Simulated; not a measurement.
Computed results, one entry a study.

```json
{"subject": "Zn(0001) / 5.0 Å / 3 layers Cu(111) / 5.0 Å / Zn(0001): current against voltage", "lattice_ang": [[2.6648, 0.0, 0.0], [-1.3324, 2.3078, 0.0], [0.0, 0.0, 72.3611]], "atoms": [["Zn", 0.3333, 0.6667, 0.0967], ["Zn", 0.6667, 0.3333, 0.1309], ["Zn", 0.3333, 0.6667, 0.1651], ["Zn", 0.6667, 0.3333, 0.1993], ["Zn", 0.3333, 0.6667, 0.2335], ["Zn", 0.6667, 0.3333, 0.2676], ["Zn", 0.3333, 0.6667, 0.3018], ["Zn", 0.6667, 0.3333, 0.336], ["Zn", 0.3333, 0.6667, 0.3702], ["Zn", 0.6667, 0.3333, 0.4044], ["Cu", 0.3333, 0.6667, 0.4735], ["Cu", 0.6667, 0.3333, 0.5], ["Cu", 0.0, 0.0, 0.5265], ["Zn", 0.6667, 0.3333, 0.5956], ["Zn", 0.3333, 0.6667, 0.6298], ["Zn", 0.6667, 0.3333, 0.664], ["Zn", 0.3333, 0.6667, 0.6982], ["Zn", 0.6667, 0.3333, 0.7324], ["Zn", 0.3333, 0.6667, 0.7665], ["Zn", 0.6667, 0.3333, 0.8007], ["Zn", 0.3333, 0.6667, 0.8349], ["Zn", 0.6667, 0.3333, 0.8691], ["Zn", 0.3333, 0.6667, 0.9033]], "method": "plane-wave DFT, PBE, PAW files; density and current solved under bias between two reservoirs (Landauer), atoms on ideal sites", "program": "unnamed code", "settings_of_one_run": "cutoff 420 eV, 8×8×1 k-mesh, Fermi-Dirac occupations, smearing width 0.1 eV, lead face Zn(0001), film Cu(111), film layers 3, gap left 5 Å, gap right 5 Å", "cost": "2 runs, 14 min in all on 4 threads of Arm Neoverse V1, shared host (the runs of this entry)", "notes": "The program’s warnings: xc potential rough in thin density. On every other k-point the current without the probe differs by up to 49 % (at 0.5 V), so the mesh isn’t converged.", "results": {"conductance_at_0_v_with_the_probe": "3.0e13 S/m²", "current_density_at_0p5_v_with_the_probe": "1.45e13 A/m²", "voltage_drop_at_0p5_v_with_the_probe": "0.494 V"}}
```

[Logs are printed without paths, hosts, clocks, repeated set-up lines and the standing remarks that a program may print on its own settings, such as how far it seeks lower states.]

[Hosts, paths, dates, database ids (printed as entryN), source tags and the programs' standing remarks are cut or masked in the printed files.]
